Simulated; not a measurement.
# λ, α²F and ρ(T) of MnSi (P2_13), part 3 of 4

How good a conductor is MnSi (P2_13) when only phonons scatter, and how much computing does the answer need?

DFT PBE, scalar-relativistic, plane waves, PAW; PAW set soft_1.

So far, resistivity at 300 K (μΩ cm): step 4 (electron–phonon run: q 2×2×2, k 4×4×4, scattering 8×8×8) 111. Also log mean phonon energy ħω_log, spin up (meV): step 4 31.8. The relaxed cell has a = 4.518 Å (conventional setting).

### 5. Resistivity: q 2×2×2, k 6×6×6, scattering 8×8×8

The next rung changes the k mesh of the density and its response.

input.yaml

```yaml
crystal:
  lattice:
    - [4.5177677051, 0.0, 0.0]
    - [0.0, 4.5177677051, 0.0]
    - [0.0, 0.0, 4.5177677051]
  atoms:
    - { symbol: Mn, position: [0.1364337263, 0.1364337263, 0.1364337263], spin: 1.06 }
    - { symbol: Mn, position: [0.3635662737, 0.8635662737, 0.6364337263], spin: 1.06 }
    - { symbol: Mn, position: [0.6364337263, 0.3635662737, 0.8635662737], spin: 1.06 }
    - { symbol: Mn, position: [0.8635662737, 0.6364337263, 0.3635662737], spin: 1.06 }
    - { symbol: Si, position: [0.8451641673, 0.8451641673, 0.8451641673] }
    - { symbol: Si, position: [0.6548358327, 0.1548358327, 0.3451641673] }
    - { symbol: Si, position: [0.3451641673, 0.6548358327, 0.1548358327] }
    - { symbol: Si, position: [0.1548358327, 0.3451641673, 0.6548358327] }
kpoints:
  mp_grid: { grid: [6, 6, 6] }
hamiltonian:
  xc: pbe
  pseudopotentials: { kind: paw, paw: { folder: soft_1 } }
scf:
  occupations: { method: gaussian, width: 0.15 }
output:
  eigenvalues: true
  populations: true
magnetization:
  spin_polarized: true
phonons:
  method: dfpt
  qmesh: [2, 2, 2]
  temperatures: { t_max: 1000, t_step: 50 }
  qpath:
    path:
      - [[0.0, 0.0, 0.0], [0.0, 0.5, 0.0], [0.5, 0.5, 0.0], [0.0, 0.0, 0.0], [0.5, 0.5, 0.5], [0.0, 0.5, 0.0]]
      - [[0.5, 0.5, 0.5], [0.5, 0.5, 0.0], [0.5, 0.0, 0.0]]
    npoints: 10
  electrical_resistivity:
    mesh: [8, 8, 8]
    temperatures: [20.0, 50.0, 80.0, 100.0, 150.0, 200.0, 273.0, 300.0, 400.0, 500.0, 600.0, 800.0]
```

The mesh is denser.

Command:

```bash
> dft run input.yaml --threads 4 --pin off --max-ram 20480MiB --backend cpu --events-out ev --progress --plain --runs-dir out
```

Numbers of over 12 decimals in the logs are rounded to 6 here.

The program printed:

```text
[...]
Crystal: 8 atoms, lattice volume = 92.209 Å³
Basis set: ecut = 420 eV, 1791 PW (Γ), exchange–correlation on 64×64×64 points (8 copies of the dense FFT grid, shifted against one another)
Bands: 49, of which v1, the nominal top of the filled ones, is band 38 counted from 1 (37 counted from 0)
Symmetry: 12 space group operations
[...]
k-points: 24 of 216 (time reversal used)
[...]
Starting moments: Σ|m| = 4.24 μB on 4 of 8 sites
[...]
SCF 1 converged in 12 iterations: F = -18142.300103 eV  dr2 = 6.57e-9
[...]
SCF iter   6: F=-18142.300103 eV  HF=-18142.300103 eV  |F-HF|=0.00e0  |Δ(HF+E_count)|=  3.64e-12  Δρ=9.41e-9 (↑8.77e-9 ↓9.41e-9)  dr2=3.05e-13  dr2_m=2.65e-14  M=3.833 μB ∫|m|=4.430 μB  ethr=1.00e-12  ⟨swp⟩=3.3  Hψ=7971  notcnv=0
SCF 2 converged in 6 iterations: F = -18142.300103 eV  dr2 = 3.05e-13
[...]
SCF iter   6: F=-18142.300103 eV  HF=-18142.300103 eV  |F-HF|=3.64e-12  |Δ(HF+E_count)|=  3.64e-12  Δρ=9.68e-8 (↑9.68e-8 ↓2.13e-8)  dr2=9.74e-12  dr2_m=1.61e-12  M=3.833 μB ∫|m|=4.430 μB  ethr=1.00e-12  ⟨swp⟩=2.0  Hψ=3567  notcnv=0
SCF 3 converged in 6 iterations: F = -18142.300103 eV  dr2 = 9.74e-12
[...]
SCF iter   6: F=-18142.300103 eV  HF=-18142.300103 eV  |F-HF|=3.64e-12  |Δ(HF+E_count)|=  3.64e-12  Δρ=1.06e-8 (↑8.04e-9 ↓1.06e-8)  dr2=3.74e-13  dr2_m=2.67e-14  M=3.833 μB ∫|m|=4.430 μB  ethr=1.00e-12  ⟨swp⟩=1.0  Hψ=4896  notcnv=0
SCF 4 converged in 6 iterations: F = -18142.300103 eV  dr2 = 3.74e-13
[...]
SCF converged after 6 iterations
Magnetization: 3.8329 μB (39.9164 up, 36.0836 down)
Absolute magnetization: 4.4308 μB (∫|ρ↑−ρ↓|, with the PAW one-centre terms)
[...]
Per-site moments (μB) at R_I (Å): [(0.966060, 0.940164), (0.966060, 0.940164), (0.966060, 0.940164), (0.966060, 0.940164), (-0.037552, 0.940164), (-0.037552, 0.940164), (-0.037552, 0.940164), (-0.037552, 0.940164)]
Free energy (F): -18142.300103 eV
[...]
Internal energy: -18142.238899 eV  (E = F + TS)
E sigma→0 (E₀):  -18142.269501 eV
Entropy (-TS):   -0.061204 eV (-7.651 meV/atom)
Fermi energy:    15.990153 eV
[...]
--- Band table (eV; the first three rows and the last of 48) ---
  k-point 0 ↑: bands = [... 34 lower, 14.0674, 15.6301, 15.6301, 15.6301, 15.6989, 15.6989, 16.7852, 16.7852, ... 7 higher]
  k-point 1 ↑: bands = [... 34 lower, 14.3231, 15.3829, 15.4335, 15.6452, 15.7054, 15.9261, 16.5135, 16.7150, ... 7 higher]
  k-point 2 ↑: bands = [... 34 lower, 14.4054, 14.9972, 15.3552, 15.5100, 15.7542, 15.9869, 16.3091, 16.5218, ... 7 higher]
  k-point 23 ↓: bands = [... 34 lower, 16.0438, 16.0438, 16.2166, 16.2166, 16.2166, 16.2166, 17.2633, 17.2633, ... 7 higher]
[...]
ASR residual: 2.353e-5 → 0.000e0 eV/Å²; symmetrization residual: 5.863e-8 eV/Å²
[...]
--- Phonons (arbitrary-q DFPT): 4 irreducible q on the 2×2×2 mesh ---
[...]
interpolated dispersion: 72 rows × 24 modes
[...]
--- Electrical resistivity: potentials and phonons of a 2×2×2 supercell ---
[...]
at the Fermi level of each mesh (of a tensor a third of its trace):
[...]
8×8×8     up              1.2719              0.4092    0.0653    0.0670          29.324
          8×8×8   down              3.2024              2.0923    0.5485    0.5751          29.100
          4×4×4     up              1.1371              0.4052    0.0553    0.0594          32.464
          4×4×4   down              3.5292              1.9525    0.5895    0.6292          29.262
  resistivity on the deck's mesh, µΩ·cm:
[...]
20.00     4.8484e-3              no     4.8484e-3     4.8484e-3     4.8484e-3       1.2230e-2         7.0653e-3
     50.00      1.0022e0              no      1.0022e0      1.0022e0      1.0022e0        1.8051e0          1.0202e0
     80.00      6.6873e0              no      6.6873e0      6.6873e0      6.6873e0        9.4673e0          6.5558e0
    100.00      1.3301e1              no      1.3301e1      1.3301e1      1.3301e1        1.7206e1          1.2909e1
    150.00      3.4957e1              no      3.4957e1      3.4957e1      3.4957e1        4.0464e1          3.3655e1
    200.00      5.8642e1              no      5.8642e1      5.8642e1      5.8642e1        6.4886e1          5.6375e1
    273.00      9.2440e1              no      9.2440e1      9.2440e1      9.2440e1        9.9185e1          8.8786e1
    300.00      1.0449e2              no      1.0449e2      1.0449e2      1.0449e2        1.1132e2          1.0033e2
    400.00      1.4708e2             yes      1.4708e2      1.4708e2      1.4708e2        1.5410e2          1.4107e2
    500.00      1.8683e2             yes      1.8683e2      1.8683e2      1.8683e2        1.9474e2          1.7905e2
    600.00      2.2418e2             yes      2.2418e2      2.2418e2      2.2418e2        2.3459e2          2.1472e2
    800.00      2.9323e2             yes      2.9323e2      2.9323e2      2.9323e2        3.1547e2          2.8077e2
[...]
vibrations of 8 cells: unjudged by the run; compare a larger repeat
[...]
--- Löwdin populations: 8 sites ---
  site symbol       q [e]    m [muB]
     0     Mn     14.5915     1.0569
     1     Mn     14.5915     1.0569
     2     Mn     14.5915     1.0569
     3     Mn     14.5915     1.0569
     4     Si      4.1625    -0.0958
     5     Si      4.1625    -0.0958
     6     Si      4.1625    -0.0958
     7     Si      4.1625    -0.0958
  spilling = 0.012945 (of n_electrons = 76.000000)
```

Wall time 13 min (4 threads of Arm Neoverse V2, shared host); peak memory 2.7 GiB.

Numbers from this step:

| Property | Result |
| --- | --- |
| magnetization | 3.833 μB |
| absolute magnetization | 4.431 μB |
| site moments | 0.9661, 0.9661, 0.9661, 0.9661, -0.03755, -0.03755, -0.03755, -0.03755 μB |
| zero point energy | 0.4252 eV/cell |
| highest frequency, solved or plainly interpolated | 461.7 cm⁻¹ |
| Debye temperature (second moment) | 558 K |
| resistivity at 300 K | 104.5 μΩ cm |
| resistivity times mean free path | 22.74, 22.74, 22.74 × 10⁻¹⁶ Ω m² (xx, yy, zz) |
| coupling constant λ, spin up | 0.06531 |
| coupling constant λ, spin down | 0.5485 |
| log mean phonon energy ħω_log, spin up | 29.32 meV |
| log mean phonon energy ħω_log, spin down | 29.1 meV |
| density of states at the Fermi level, spin up | 1.272 states/eV a spin and cell |
| density of states at the Fermi level, spin down | 3.202 states/eV a spin and cell |
| transport coupling constant λ_tr, spin up | 0.06701, 0.06701, 0.06701 (xx, yy, zz) |
| transport coupling constant λ_tr, spin down | 0.5751, 0.5751, 0.5751 (xx, yy, zz) |

One curve a spin channel. Table of Eliashberg function α²F by phonon energy:

```tsv
phonon energy (meV)	α²F up	α²F tr up	α²F down	α²F tr down
2.5	0	0	0	0
5.0	1.0e-4	1.0e-4	1.7e-4	1.0e-4
7.5	0.00106	0.00116	0.00146	7.6e-4
10.0	0.00246	0.00266	0.00372	0.00282
12.5	0.00378	0.00374	0.00885	0.00854
15.0	0.00664	0.00553	0.0177	0.0188
17.5	0.0113	0.0105	0.0416	0.0472
20.0	0.0127	0.0183	0.0988	0.117
22.5	0.0116	0.0147	0.244	0.275
25.0	0.0321	0.0322	0.881	0.889
27.5	0.0320	0.0389	0.551	0.642
30.0	0.0671	0.0754	0.556	0.594
32.5	0.0223	0.0291	0.195	0.219
35.0	0.0329	0.0316	0.127	0.126
37.5	0.0437	0.0446	0.263	0.268
40.0	0.0428	0.0401	0.242	0.221
42.5	0.00491	0.00362	0.0224	0.0135
45.0	0	0	0	0
47.5	0	0	0	0
50.0	1.7e-4	0	3.4e-5	0
52.5	0.0125	0.0110	0.0382	0.0369
55.0	0.0176	0.0159	0.292	0.286
```

By its own test the run is not converged in the mesh. λ = 0.411 and 104 μΩ cm at 300 K, against 0.472 and 111 in the run with q 2×2×2, k 4×4×4, scattering 8×8×8 (-12.9 % and -5.5 %). By the run's own test λ of one spin channel moves by 15 % between its two finest scattering meshes.

[end of part 3 of 4]

[Logs are printed without paths, hosts, clocks, repeated set-up lines and the standing remarks that a program may print on its own settings, such as how far it seeks lower states.]

[Hosts, paths, dates, database ids (printed as entryN), source tags and the programs' standing remarks are cut or masked in the printed files.]
